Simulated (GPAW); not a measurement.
Computed results, one entry a study.

```cif
data_sb8pd
_symmetry_space_group_name_H-M 'P 1'
_symmetry_Int_Tables_number 1
_cell_length_a 9.0000
_cell_length_b 9.0000
_cell_length_c 24.4730
_cell_angle_alpha 90.000
_cell_angle_beta 90.000
_cell_angle_gamma 90.000
_cell_volume 1982.31
loop_
_atom_site_label
_atom_site_type_symbol
_atom_site_fract_x
_atom_site_fract_y
_atom_site_fract_z
_atom_site_occupancy
Sb1 Sb 0.50000 0.50000 0.05618 1
Sb2 Sb 0.50000 0.50000 0.16855 1
Sb3 Sb 0.50000 0.50000 0.28092 1
Sb4 Sb 0.50000 0.50000 0.39329 1
Pd5 Pd 0.50000 0.50000 0.50000 1
Sb6 Sb 0.50000 0.50000 0.60671 1
Sb7 Sb 0.50000 0.50000 0.71908 1
Sb8 Sb 0.50000 0.50000 0.83145 1
Sb9 Sb 0.50000 0.50000 0.94382 1
_calc_subject 'A Sb chain with one Pd atom in line: transmission at several levels'
_calc_method 'GPAW LCAO, PAW setups; Landauer transmission from Green's functions with principal layers (ASE), zero bias (and 1 further level or step)'
_calc_program 'GPAW 26.7.0'
_calc_settings_of_one_run 'DZP basis, PBE, grid spacing 0.2 Å, smearing width 0.1 eV, energies (-2, 2, 0.05) eV, broadening 0.0001 eV, 1×1×3 SCF mesh, 20 k-points along the leads, period 5.5 Å, temperature 300 K, bias (0.1, 0.2, 0.5, 1, 1.5, 2) V'
_calc_cost '6 runs, 4.8 min in all on 1 thread of Arm Neoverse N1, shared host (the runs of this entry)'
_calc_notes 'The geometry was built from estimated bond lengths and not relaxed, so the numbers describe this model structure. The run had no spin polarisation, so a magnetic state, which chains and small molecules with open shells often have, wasn’t tested. Spin-orbit coupling is left out, which matters for the heavy atoms here. The currents use the zero-bias T(E) throughout, which holds only while the bias is small against the distance to the nearest feature.'
_calc_conductance '1.38 G₀'
_calc_transmission_at_the_fermi_level_mean_of_the_spins '1.38'
_calc_thermopower '-1.75 μV/K'
```

[Logs are printed without paths, hosts, clocks, repeated set-up lines and the standing remarks that a program may print on its own settings, such as how far it seeks lower states.]

[Hosts, paths, dates, database ids (printed as entryN), source tags and the programs' standing remarks are cut or masked in the printed files.]
